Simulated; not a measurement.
# The 3-layer blue phosphorene (AB) under a gate, part 2 of 2

Wanted: Fermi level and gate voltage of the 3-layer blue phosphorene (AB) as it is charged.

Plane-wave DFT, PBE-D3(BJ), built-in PAW.

So far. Step 9 (Gated layer, added electrons -2×10¹³ per cm²): Against the uncharged case this takes -1.71 V.

### 10. Gated layer, added electrons -6×10¹³ per cm² (continued)

The density of states has structure finer than the step of the table below, so its rows give means over 0.1 eV, whole bins alone (the curve runs from -3 to 1.99 eV). Peaks (eV: height): -2.67: 4.42, -2.49: 4.27, -2.08: 7.71, -1.59: 7.93, -0.73: 5.87, -0.08: 6.76, 1.65: 4.59.

Table of density of states by energy, zero at the Fermi level; means over each step:

```csv
energy (eV),density of states (states/eV a cell)
-2.9,2.62
-2.8,2.54
-2.7,3.43
-2.6,3.40
-2.5,3.40
-2.4,2.55
-2.3,2.86
-2.2,3.21
-2.1,4.11
-2.0,3.82
-1.9,3.76
-1.8,3.84
-1.7,5.40
-1.6,6.62
-1.5,4.15
-1.4,2.48
-1.3,2.37
-1.2,2.32
-1.1,2.10
-1.0,2.24
-0.9,2.83
-0.8,3.55
-0.7,3.74
-0.6,1.00
-0.5,1.04
-0.4,0.983
-0.3,1.05
-0.2,2.19
-0.1,4.03
0.0,0
0.1,0
0.2,0
0.3,0
0.4,0
0.5,0
0.6,0
0.7,0.439
0.8,0.735
0.9,0.884
1.0,0.817
1.1,1.72
1.2,2.45
1.3,2.30
1.4,2.35
1.5,2.63
1.6,3.55
1.7,3.43
1.8,3.14
1.9,3.34
```

Against the uncharged case this takes -4.02 V.

### 11. The series together

This step: plane-wave DFT, PBE-D3(BJ), built-in PAW; charging by gates.

The potential behind each gate is read from every run and counted from the uncharged case.

Voltage on the gate against the layer's Fermi level, from the uncharged case. Gate voltage against added electrons:

```csv
added electrons (10¹³ per cm²),gate voltage (V)
-6.00,-4.02
-2.00,-1.71
0.00,0
1.00,1.01
2.00,1.60
4.00,2.71
7.00,4.29
11.00,6.34
```

Charge step over voltage step between neighbouring densities. Table of total capacitance by added electrons:

```csv
added electrons (10¹³ per cm²),total capacitance (µF/cm²)
-4.00,2.77
-1.00,1.88
0.50,1.59
1.50,2.68
3.00,2.90
5.50,3.03
9.00,3.13
```

Work function of the face away from the gate. The work function of the far face by added electrons:

```csv
added electrons (1e13 /cm²),work function of the far face (eV)
-6.00,5.09
-2.00,5.22
0.00,4.95
1.00,4.63
2.00,4.63
4.00,4.64
7.00,4.64
11.00,4.64
```

By hand: 10¹³ electrons per cm² are 0.001 e/Å², which by Gauss's law end a field of 0.181 V/Å. At 11×10¹³ electrons per cm² the field towards a gate is 1.990 V/Å, which over the 4 Å from the outer atoms would drop 7.96 V; the run needs 6.34 V.

### 12. A changed input

This step: plane-wave DFT, PBE-D3(BJ), built-in PAW.

An input spoilt on purpose, to show how the run answers: it repeats the earlier run at 1 × 10¹³ added electrons per cm² with scf.mixing to algorithm: broyden, beta: 1.0, ndim: 1, preconditioner: none, and scf.max_iter set to 60.

File input.yaml:

```yaml
crystal:
  lattice:
    - [3.2533959501, 0.0, 0.0]
    - [-1.6266979751, 2.8175235414, 0.0]
    - [0.0, 0.0, 51.0029824715]
  atoms:
    - { symbol: P, position: [0.6666666667, 0.3333333333, 0.3931142656] }
    - { symbol: P, position: [0.3333333333, 0.6666666667, 0.4174990233] }
    - { symbol: P, position: [0.0, 0.0, 0.48261686] }
    - { symbol: P, position: [0.6666666667, 0.3333333333, 0.5070003919] }
    - { symbol: P, position: [0.6666666667, 0.3333333333, 0.582460511] }
    - { symbol: P, position: [0.3333333333, 0.6666666667, 0.6068857344] }
  periodic: [true, true, false]
  symmetry: { detect: true }
total_charge: -0.009167
kpoints:
  mp_grid: { grid: [66, 66, 1] }
  band_path:
    path: [[0, 0, 0], [0.5, 0, 0], [0.33333333, 0.33333333, 0], [0, 0, 0]]
    npoints: 16
hamiltonian:
  xc: pbe
  dispersion: d3bj
scf:
  occupations: { method: fermi_dirac, width: 0.05 }
  convergence: { dr2_threshold: 1.0e-10 }
  mixing: { algorithm: broyden, beta: 1.0, ndim: 1, preconditioner: none }
  max_iter: 60
output:
  forces: true
  eigenvalues: true
  write_potential: true
  write_density: true
  volumetric_format: npy
external_charges:
  - { charge: 0, barrier: 10, axis: 3, height: 33.453, sigma: 0.25 }
  - { charge: 0.009167, axis: 3, height: 34.953, sigma: 0.33 }
```

Launch:

```bash
$ dft run input.yaml --threads 4 --pin off --max-ram 12288MiB --backend cpu --events-out ev --progress --plain --runs-dir out
```

Run time: 10 min. Hardware: 4 threads of Arm Neoverse V2, shared host; peak memory 3.2 GiB.

Residual by cycle:

cycle, log10 residual and a bar from the least value:
```
        1        0.1 ##
        2       -0.3 
        3        2.3 ###############
        4        1.3 #########
        5        3.8 ########################
        6        4.4 ###########################
        7        4.4 ###########################
        8        4.8 ##############################
        9        4.9 ##############################
```

The run was cut off at its time limit.

After 9 cycles the residual stands at 74617.

The fault put into the input: mixing far too strong.

### 13. A changed input

Another changed input: it repeats the earlier run at 1 × 10¹³ added electrons per cm² with kpoints.mp_grid.grid from [66, 66, 1] to [53, 53, 1].

input.yaml, as its differences from that of step 12:

```diff
@@ -16,3 +16,3 @@
 kpoints:
-  mp_grid: { grid: [66, 66, 1] }
+  mp_grid: { grid: [53, 53, 1] }
   band_path:
@@ -26,4 +26,2 @@
   convergence: { dr2_threshold: 1.0e-10 }
-  mixing: { algorithm: broyden, beta: 1.0, ndim: 1, preconditioner: none }
-  max_iter: 60
 output:
```

The job ended after 2 min (4 threads; peak memory 2.3 GiB; 7.9 min of CPU time).

```csv
quantity,this run,earlier run,difference
"potential beyond the upper barrier and gate, less the barrier, from the Fermi level (eV)",3.583,3.583,0
```

Nothing in the table moves by 0.01 in its unit.

The change did no harm here.

### 14. Results

| Quantity | Value |
| --- | --- |
| gap with uncharged gates | 0.958 eV |
| gate voltage at 6×10¹³ holes per cm² | -4.02 V |
| gate voltage at 11×10¹³ electrons per cm² | +6.34 V |
| total capacitance near 9×10¹³ electrons per cm² | 3.13 µF/cm² |

In words: Putting 11×10¹³ electrons per cm² on the layer takes +6.34 V on the gate; how far the Fermi level moves against the bands is taken for single layers without spin and with an even electron count alone. Between the first holes and the first electrons the voltage runs over 2.71 V: the drop across the plates for that charge, plus the way of the Fermi level through the region of the 0.96 eV gap. The zero of the voltage lies where the smearing puts the uncharged Fermi level. Plates 4 Å apart would give 2.21 µF/cm² in vacuum; the computed total runs from 1.6 to 3.13 µF/cm². A value over that of the plates means that the screening charge has its centre outside the outer atoms; a low density of states works the other way. Few carriers sample few k-points, so the slopes at the lowest densities depend on the mesh and on the temperature. The gates are charged sheets behind model barriers, not atoms.

[Logs are printed without paths, hosts, clocks, repeated set-up lines and the standing remarks that a program may print on its own settings, such as how far it seeks lower states.]

[Hosts, paths, dates, database ids (printed as entryN), source tags and the programs' standing remarks are cut or masked in the printed files.]

[Maps of the electrostatic potential energy from the program leave out the sawtooth potential of an applied field or a dipole correction, so their vacuum need not be flat; planar profiles and work functions include it.]

[The density of states shown here was stored with 400 of the rows of the run's finer table, so its peaks can read low, often by over a quarter, or be missed, and its means over a window can be off by a tenth or more.]
